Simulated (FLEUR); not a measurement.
# EuZn2P2: from one collinear state to exchange couplings

Aim: the exchange couplings of EuZn2P2 from single passes in the potential of one collinear state.

Program: FLEUR MaX-R8.1. Level of theory: LDA (VWN) with U = 6.7 eV, J = 0.7 eV on Eu f; all-electron FLAPW, Dirac cores, scalar-relativistic bands. Results are calculated unless marked as measured.

## Step 1: Set-up

It takes space group P-3m1 (No. 164, trigonal). The conventional cell has a = 4.064 Å, b = 4.064 Å, c = 6.911 Å, α = 90.00°, β = 90.00°, γ = 120.00°. Eu has 6 P at 3.00 Å nearest. Nearest to Zn lie 4 P at 2.44 to 2.51 Å. Nearest to P lie 4 Zn at 2.44 to 2.51 Å and 3 Eu at 3.00 Å. Farther neighbours are not listed.

Structure file:

```xyz
5
Lattice="4.0642 0.0000 0.0000 -2.0321 3.5197 0.0000 0.0000 0.0000 6.9107" Properties=species:S:1:pos:R:3 pbc="T T T"
Eu    0.0000    0.0000    0.0000
Zn    2.0321    1.1732    2.5289
Zn    0.0000    2.3465    4.3818
P     2.0321    1.1732    5.0432
P     0.0000    2.3465    1.8675
```

The cell comes from a database of computed structures and need not be the stable phase.

## Step 2: The magnetic state

The force theorems are single passes in this state's potential, so it has to be converged first. The U counters the self-interaction that shrinks the moments of a localised shell.

No symmetry is used, so that later steps may turn the spins freely; k and −k are joined. inpgen writes inp.xml from crystal.txt; cutoffs, mixing, functional, smearing and local orbitals are then set in the file. The k list scf (kpts.xml, not shown) is a Γ-centred 8×8×4 mesh; where the ranks do not divide the number of points, some are split in two of half the weight.

Input file inp.xml:

```
<?xml version="1.0" encoding="UTF-8" standalone="no"?>
<fleurInput fleurInputVersion="0.39">
   <comment>
      EuZn2P2
   </comment>
   <calculationSetup>
      <cutoffs Kmax="4.24" Gmax="12.7" GmaxXC="12.7" numbands="0"/>
      <scfLoop itmax="130" minDistance="0.0001" maxIterBroyd="15" imix="Anderson" alpha="0.05" precondParam="0.0" spinf="2.0" sdNocoIR="T"/>
      <coreElectrons ctail="F" frcor="F" kcrel="0" coretail_lmax="0"/>
      <xcFunctional name="vwn" relativisticCorrections="F"/>
      <magnetism jspins="2" l_noco="F" l_ss="F">
         <qss>0.0 0.0 0.0</qss>
         <mtNocoParams l_mperp="F" l_mtNocoPot="F" l_relaxSQA="F" mag_mixing_scheme="0" mix_RelaxWeightOffD="1.0" l_constrained="F" mix_constr="1.0"/>
         <sourceFreeMag l_sourceFree="F" l_scaleMag="F" mag_scale="1.0"/>
      </magnetism>
      <soc l_soc="F" theta="0.0" phi="0.0" spav="F"/>
      <expertModes spex="0" secvar="F"/>
      <geometryOptimization l_f="F" forcealpha="1.0" forcemix="BFGS" epsdisp="0.00001" epsforce="0.00001"/>
      <ldaU l_linMix="F" mixParam="0.05" spinf="1.0"/>
   </calculationSetup>
   <cell>
      <bzIntegration valenceElectrons="51.0" mode="hist" fermiSmearingEnergy="0.00293995">
         <kPointListSelection listName="scf"/>
         <xi:include xmlns:xi="http://www.w3.org/2001/XInclude" href="kpts.xml"> </xi:include>
      </bzIntegration>
      <xi:include xmlns:xi="http://www.w3.org/2001/XInclude" href="sym.xml"> </xi:include>
      <bulkLattice scale="1.0">
         <bravaisMatrix>
            <row-1>    7.6802024628372667     0.0000000000377945     0.0000000000000000</row-1>
            <row-2>   -3.8401012314658765     6.6512504390087450     0.0000000000000000</row-2>
            <row-3>    0.0000000000000000     0.0000000000000000    13.0593814274676294</row-3>
         </bravaisMatrix>
      </bulkLattice>
   </cell>
   <atomSpecies>
      <species name="Europium (7.000" element="Eu" atomicNumber="63">
         <mtSphere radius="2.8" gridPoints="925" logIncrement="0.014"/>
         <atomicCutoffs lmax="10" lnonsphr="8"/>
         <electronConfig flipSpins="F">
            <coreConfig>(1s1/2) (2s1/2) (2p1/2) (2p3/2) (3s1/2) (3p1/2) (3p3/2) (4s1/2) (3d3/2) (3d5/2) (4p1/2) (4p3/2) (4d3/2) (4d5/2)</coreConfig>
            <valenceConfig>(5s1/2) (5p1/2) (5p3/2) (6s1/2) (4f5/2) (4f7/2)</valenceConfig>
            <stateOccupation state="(4f5/2)" spinUp="3.0" spinDown="0.0"/>
            <stateOccupation state="(4f7/2)" spinUp="4.0" spinDown="0.0"/>
         </electronConfig>
         <energyParameters s="6" p="6" d="5" f="4"/>
         <ldaU l="3" U="6.7" J="0.7" l_amf="F"/>
         <lo type="SCLO" l="0" n="5" eDeriv="0"/>
         <lo type="SCLO" l="1" n="5" eDeriv="0"/>
      </species>
      <species name="Zinc (Zn)" element="Zn" atomicNumber="30">
         <mtSphere radius="2.72" gridPoints="899" logIncrement="0.014"/>
         <atomicCutoffs lmax="10" lnonsphr="8"/>
         <electronConfig flipSpins="F">
            <coreConfig>(1s1/2) (2s1/2) (2p1/2) (2p3/2) (3s1/2) (3p1/2) (3p3/2)</coreConfig>
            <valenceConfig>(4s1/2) (3d3/2) (3d5/2)</valenceConfig>
         </electronConfig>
         <energyParameters s="4" p="4" d="3" f="4"/>
      </species>
      <species name="Phosphorous (P)" element="P" atomicNumber="15">
         <mtSphere radius="1.77" gridPoints="585" logIncrement="0.019"/>
         <atomicCutoffs lmax="6" lnonsphr="4"/>
         <electronConfig flipSpins="F">
            <coreConfig>(1s1/2) (2s1/2) (2p1/2) (2p3/2)</coreConfig>
            <valenceConfig>(3s1/2) (3p1/2) (3p3/2)</valenceConfig>
            <stateOccupation state="(3p1/2)" spinUp="0.500000" spinDown="0.500000"/>
            <stateOccupation state="(3p3/2)" spinUp="1.000000" spinDown="1.000000"/>
         </electronConfig>
         <energyParameters s="3" p="3" d="3" f="4"/>
      </species>
   </atomSpecies>
   <atomGroups>
      <atomGroup species="Europium (7.000">
         <relPos label="                   1">.0000000000 .0000000000 .0000000000</relPos>
         <force calculate="T" relaxXYZ="TTT"/>
         <nocoParams  alpha="0.0" beta="0.0"/>
      </atomGroup>
      <atomGroup species="Zinc (Zn)">
         <relPos label="                   2">-1.000/3.000 1.000/3.000 .3659414300</relPos>
         <force calculate="T" relaxXYZ="TTT"/>
         <nocoParams  alpha="0.0" beta="0.0"/>
      </atomGroup>
      <atomGroup species="Zinc (Zn)">
         <relPos label="                   3">1.000/3.000 -1.000/3.000 -.3659414300</relPos>
         <force calculate="T" relaxXYZ="TTT"/>
         <nocoParams  alpha="0.0" beta="0.0"/>
      </atomGroup>
      <atomGroup species="Phosphorous (P)">
         <relPos label="                   4">-1.000/3.000 1.000/3.000 -.2702338200</relPos>
         <force calculate="T" relaxXYZ="TTT"/>
         <nocoParams  alpha="0.0" beta="0.0"/>
      </atomGroup>
      <atomGroup species="Phosphorous (P)">
         <relPos label="                   5">1.000/3.000 -1.000/3.000 .2702338200</relPos>
         <force calculate="T" relaxXYZ="TTT"/>
         <nocoParams  alpha="0.0" beta="0.0"/>
      </atomGroup>
   </atomGroups>
   <output dos="F" band="F" slice="F">
      <bandDOS minEnergy="-.5*Htr" maxEnergy="0.5*Htr" sigma="0.015" storeEVData="T"/>
      <plotting iplot="0" polar="F">
         <plot TwoD="T" vec1="  1.0  0.0  0.0" vec2="  0.0  1.0  0.0" vec3="  0.0  0.0  1.0" zero="  0.0  0.0  0.0" file="plot"/>
      </plotting>
      <moessbauerParams electricFieldGradient="F" isomerShift="F" coreHyperfine="F" valenceHyperfine="F"/>
   </output>
</fleurInput>
```

Input file crystal.txt:

```
EuZn2P2
&input film=F cartesian=F /
4.06418811851  0.00000000002  0.00000000000
-2.03209405928  3.51969015638  0.00000000000
0.00000000000  0.00000000000  6.91072704000
1.8897261246
1.0 1.0 1.0

5
63 0.00000000000  0.00000000000  0.00000000000 : 7.000
30 0.66666666667  0.33333333333  0.36594143000
30 0.33333333333  0.66666666667  0.63405857000
15 0.66666666667  0.33333333333  0.72976618000
15 0.33333333333  0.66666666667  0.27023382000

&kpt div1=8 div2=8 div3=4 gamma=T /
```

Launch:

```
$ OMP_NUM_THREADS=1 inpgen -f crystal.txt -nosym -noco > inpgen.log  # inp.xml is then edited as shown
$ OMP_NUM_THREADS=1 mpirun -n 4 fleur_MPI > fleur.log
```

The program printed:

```text
Welcome to FLEUR        (www.flapw.de)
      MaX-Release 8.1          (www.max-centre.eu)

 ========== k-point set info ==========
 Selected k-point list: scf
 k-point list type: mesh
 0 x 0 x 0
 Number of k points: 132

 ------------Calculation Setup---------------------------
 Number of MPI-tasks      :            4
 Number of PE/node        :            4
 Number of OMP-threads    :            1
 k-points in parallel     :            4
 pe's per k-point         :            1
 No of k-point loops      :           33
 Eigenvalue solver        :       lapack
 Number of basis functions:          900
 Approximate size of matrices (H+S) per k-point:         0.024 GB
 --------------------------------------------------------
 no density matrix found ... skipping LDA+U
 Complex matrix made real
 Complex matrix made real
 Reset of history
 Iteration:     1   Distance:      39.75102037 me/bohr^3
 Iteration:     2   Distance:      10.58245367 me/bohr^3
 Iteration:     3   Distance:       8.83745340 me/bohr^3
 Iteration:     4   Distance:      18.85453273 me/bohr^3
 Iteration:     5   Distance:       9.57331235 me/bohr^3
 Iteration:     6   Distance:       6.15659167 me/bohr^3
 Iteration:     7   Distance:       5.04992221 me/bohr^3
 Iteration:     8   Distance:       2.98643412 me/bohr^3
 Iteration:     9   Distance:       2.49873088 me/bohr^3
 Iteration:    10   Distance:       1.43404312 me/bohr^3
 Iteration:    11   Distance:       1.16221631 me/bohr^3
 Iteration:    12   Distance:       0.97867457 me/bohr^3
 Iteration:    13   Distance:       0.65472917 me/bohr^3
 Iteration:    14   Distance:       0.53369994 me/bohr^3
 Iteration:    15   Distance:       0.12475452 me/bohr^3
 Iteration:    16   Distance:       0.10858968 me/bohr^3
 Iteration:    17   Distance:       0.09409278 me/bohr^3
 Iteration:    18   Distance:       0.07343064 me/bohr^3
 Iteration:    19   Distance:       0.02303013 me/bohr^3
 Iteration:    20   Distance:       0.01469628 me/bohr^3
 Iteration:    21   Distance:       0.00876733 me/bohr^3
 Iteration:    22   Distance:       0.00104350 me/bohr^3
 Iteration:    23   Distance:       0.00052865 me/bohr^3
 Iteration:    24   Distance:       0.00074819 me/bohr^3
 Iteration:    25   Distance:       0.00013870 me/bohr^3
 Iteration:    26   Distance:       0.00003519 me/bohr^3

 ********************************************************************
 Run finished successfully
 Stop message:
   all done
 ********************************************************************

--- out.xml (last complete iteration) ---
<iteration numberForCurrentRun="   26" overallNumber="   26">
         [... left out ...]
         <bandgap value="0.1648556377" units="eV"/>
         <sumValenceSingleParticleEnergies value="-1.9693593098" units="Htr"/>
         <FermiEnergy value="0.2715201427" units="Htr"/>
         <valenceDensity>
            <mtCharges spin="1">
               <mtCharge atomType="1" total="11.0905952" s="1.0487662" p="2.9372106" d="0.2382866" f="6.8636210"/>
               <mtCharge atomType="2" total="5.8837001" s="0.4075214" p="0.4464615" d="4.9975826" f="0.0237693"/>
               <mtCharge atomType="3" total="5.8837001" s="0.4075214" p="0.4464615" d="4.9975826" f="0.0237693"/>
               <mtCharge atomType="4" total="1.0272302" s="0.4241437" p="0.5918681" d="0.0105020" f="0.0006143"/>
               <mtCharge atomType="5" total="1.0272302" s="0.4241437" p="0.5918681" d="0.0105020" f="0.0006143"/>
            </mtCharges>
            <mtCharges spin="2">
               <mtCharge atomType="1" total="4.1571022" s="1.0408238" p="2.9056949" d="0.1870224" f="0.0208436"/>
               <mtCharge atomType="2" total="5.8930971" s="0.4106069" p="0.4512438" d="4.9986955" f="0.0240680"/>
               <mtCharge atomType="3" total="5.8930971" s="0.4106069" p="0.4512438" d="4.9986955" f="0.0240680"/>
               <mtCharge atomType="4" total="1.0455599" s="0.4282877" p="0.6073919" d="0.0092216" f="0.0005631"/>
               <mtCharge atomType="5" total="1.0455599" s="0.4282877" p="0.6073919" d="0.0092216" f="0.0005631"/>
            </mtCharges>
            <spinDependentCharge spin="1" total="28.9997385" interstitial="4.0872826" mtSpheres="24.9124558"/>
            <spinDependentCharge spin="2" total="22.0002615" interstitial="3.9658454" mtSpheres="18.0344161"/>
            <totalCharge value="51.0000000000"/>
         </valenceDensity>
         [... left out ...]
         <allElectronCharges>
            <spinDependentCharge spin="1" total="79.9997385" interstitial="4.0915257" mtSpheres="75.9082128"/>
            <spinDependentCharge spin="2" total="73.0002616" interstitial="3.9700944" mtSpheres="69.0301672"/>
            <totalCharge value="153.0000000320"/>
         </allElectronCharges>
         <magneticMomentsInMTSpheres units="muBohr">
            <globalMagMoment atomType="1" vec="0.00000   0.00000   6.93350"/>
            <localMagMoment atomType="1" vec="0.00000   0.00000   6.93350"/>
            <globalMagMoment atomType="2" vec="0.00000   0.00000  -0.00940"/>
            <localMagMoment atomType="2" vec="0.00000   0.00000  -0.00940"/>
            <globalMagMoment atomType="3" vec="0.00000   0.00000  -0.00940"/>
            <localMagMoment atomType="3" vec="0.00000   0.00000  -0.00940"/>
            <globalMagMoment atomType="4" vec="0.00000   0.00000  -0.01833"/>
            <localMagMoment atomType="4" vec="0.00000   0.00000  -0.01833"/>
            <globalMagMoment atomType="5" vec="0.00000   0.00000  -0.01833"/>
            <localMagMoment atomType="5" vec="0.00000   0.00000  -0.01833"/>
         </magneticMomentsInMTSpheres>
         <moessbauerParams unitsHFF="kG" unitsIS="e/bohr^3" unitsEFG="Htr/bohr^2">
         </moessbauerParams>
         <totalEnergy value="   -15114.1993605521" units="Htr">
            <sumOfEigenvalues value="    -9095.6560115694">
               <coreElectrons value="-9093.6866522595"/>
               <valenceElectrons value="-1.9693593098"/>
            </sumOfEigenvalues>
            <densityCoulombPotentialIntegral value="-24666.1036113303"/>
            <densityEffectivePotentialIntegral value="-25220.7415346052"/>
            <chargeDenXCDenIntegral value="-418.4625038118"/>
            <FockExchangeEnergyValence value="0.0000000000"/>
            <FockExchangeEnergyCore value="0.0000000000"/>
            <atomTypeDependentContributions atomType="1">
               <electronNucleiInteractionDifferentMTs value="13299.5007764412"/>
               <MadelungTerm value="-27.0560796612"/>
            </atomTypeDependentContributions>
            <atomTypeDependentContributions atomType="2">
               <electronNucleiInteractionDifferentMTs value="2164.6835093526"/>
               <MadelungTerm value="-5.5722005672"/>
            </atomTypeDependentContributions>
            <atomTypeDependentContributions atomType="3">
               <electronNucleiInteractionDifferentMTs value="2164.6835093526"/>
               <MadelungTerm value="-5.5722005672"/>
            </atomTypeDependentContributions>
            <atomTypeDependentContributions atomType="4">
               <electronNucleiInteractionDifferentMTs value="398.6745313444"/>
               <MadelungTerm value="-12.0476045001"/>
            </atomTypeDependentContributions>
            <atomTypeDependentContributions atomType="5">
               <electronNucleiInteractionDifferentMTs value="398.6745313444"/>
               <MadelungTerm value="-12.0476045001"/>
            </atomTypeDependentContributions>
            <dftUCorrection value="-0.7419735199"/>
            <tkbTimesEntropy value="0.0000926932"/>
            <freeEnergy value="-15114.1994532453"/>
            <extrapolationTo0K value="-15114.1994068987"/>
         </totalEnergy>
         <ldaUDensityMatrix>
            <densityMatrixFor spin="1" atomType="1" uIndex="1" l="3" U="6.70000000" J="0.70000000">
               (+0.98042,+0.00000) (+0.00000,+0.00000) (+0.00000,+0.00000) (+0.00000,+0.00008) (+0.00000,+0.00000) (+0.00000,+0.00000) (-0.00143,+0.00000)
               (+0.00000,+0.00000) (+0.98142,+0.00000) (+0.00000,+0.00000) (+0.00000,+0.00000) (+0.00000,-0.00292) (+0.00000,+0.00000) (+0.00000,+0.00000)
               (+0.00000,+0.00000) (+0.00000,+0.00000) (+0.97855,+0.00000) (+0.00000,+0.00000) (+0.00000,+0.00000) (+0.00000,+0.00292) (+0.00000,+0.00000)
               (+0.00000,-0.00008) (+0.00000,+0.00000) (+0.00000,+0.00000) (+0.98282,+0.00000) (+0.00000,+0.00000) (+0.00000,+0.00000) (+0.00000,-0.00008)
               (+0.00000,+0.00000) (+0.00000,+0.00292) (+0.00000,+0.00000) (+0.00000,+0.00000) (+0.97855,+0.00000) (+0.00000,+0.00000) (+0.00000,+0.00000)
               (+0.00000,+0.00000) (+0.00000,+0.00000) (+0.00000,-0.00292) (+0.00000,+0.00000) (+0.00000,+0.00000) (+0.98142,+0.00000) (+0.00000,+0.00000)
               (-0.00143,+0.00000) (+0.00000,+0.00000) (+0.00000,+0.00000) (+0.00000,+0.00008) (+0.00000,+0.00000) (+0.00000,+0.00000) (+0.98042,+0.00000)
            </densityMatrixFor>
            <densityMatrixFor spin="2" atomType="1" uIndex="1" l="3" U="6.70000000" J="0.70000000">
               (+0.00188,+0.00000) (+0.00000,+0.00000) (+0.00000,+0.00000) (+0.00000,+0.00139) (+0.00000,+0.00000) (+0.00000,+0.00000) (+0.00057,+0.00000)
               (+0.00000,+0.00000) (+0.00500,+0.00000) (+0.00000,+0.00000) (+0.00000,+0.00000) (+0.00000,+0.00081) (+0.00000,+0.00000) (+0.00000,+0.00000)
               (+0.00000,+0.00000) (+0.00000,+0.00000) (+0.00243,+0.00000) (+0.00000,+0.00000) (+0.00000,+0.00000) (+0.00000,-0.00081) (+0.00000,+0.00000)
               (+0.00000,-0.00139) (+0.00000,+0.00000) (+0.00000,+0.00000) (+0.00221,+0.00000) (+0.00000,+0.00000) (+0.00000,+0.00000) (+0.00000,-0.00139)
               (+0.00000,+0.00000) (+0.00000,-0.00081) (+0.00000,+0.00000) (+0.00000,+0.00000) (+0.00243,+0.00000) (+0.00000,+0.00000) (+0.00000,+0.00000)
               (+0.00000,+0.00000) (+0.00000,+0.00000) (+0.00000,+0.00081) (+0.00000,+0.00000) (+0.00000,+0.00000) (+0.00500,+0.00000) (+0.00000,+0.00000)
               (+0.00057,+0.00000) (+0.00000,+0.00000) (+0.00000,+0.00000) (+0.00000,+0.00139) (+0.00000,+0.00000) (+0.00000,+0.00000) (+0.00188,+0.00000)
            </densityMatrixFor>
         </ldaUDensityMatrix>
         <ldaUDensityMatrixConvergence>
            <distance spin="1" distance="0.000002"/>
            <distance spin="2" distance="0.000000"/>
         </ldaUDensityMatrixConvergence>
         <densityConvergence units="me/bohr^3">
            <chargeDensity spin="1" distance="0.0000241744"/>
            <chargeDensity spin="2" distance="0.0000220819"/>
            <overallChargeDensity distance="0.0000351867"/>
            <spinDensity distance="0.0000300985"/>
         </densityConvergence>
      </iteration>
```

The job ended after 21 min (4 MPI ranks of Arm Neoverse V2, shared host; peak memory 1.2 GiB; 84 min of CPU time).

Spin moment in the muffin-tin sphere by atom:

```csv
atom,spin moment in the muffin-tin sphere (μB)
Eu1,6.93
Zn2,-0.01
Zn3,-0.01
P4,-0.02
P5,-0.02
```

Numbers from this step:

| Item | Value |
| --- | --- |
| free energy | -411278.3191 eV |
| program's band gap on this mesh (in a metal only a level spacing) | 0.1649 eV |
| magnetization | 7.000 μB |
| final state | ferromagnetic |

After 26 cycles the largest moment stands at 6.93 μB.

(Continued in part 2 of 2.)

[Logs and program files are shortened in this print: banners, set-up blocks, solver, clock and traceback lines can be left out without a mark of their own.]

[Logs are printed without paths, hosts, clocks, repeated set-up lines and the standing remarks that a program may print on its own settings, such as how far it seeks lower states.]

[Hosts, paths, dates, database ids (printed as entryN), source tags and the programs' standing remarks are cut or masked in the printed files.]

[Where a cell is said to come from a database of computed structures, the database is the Materials Project.]
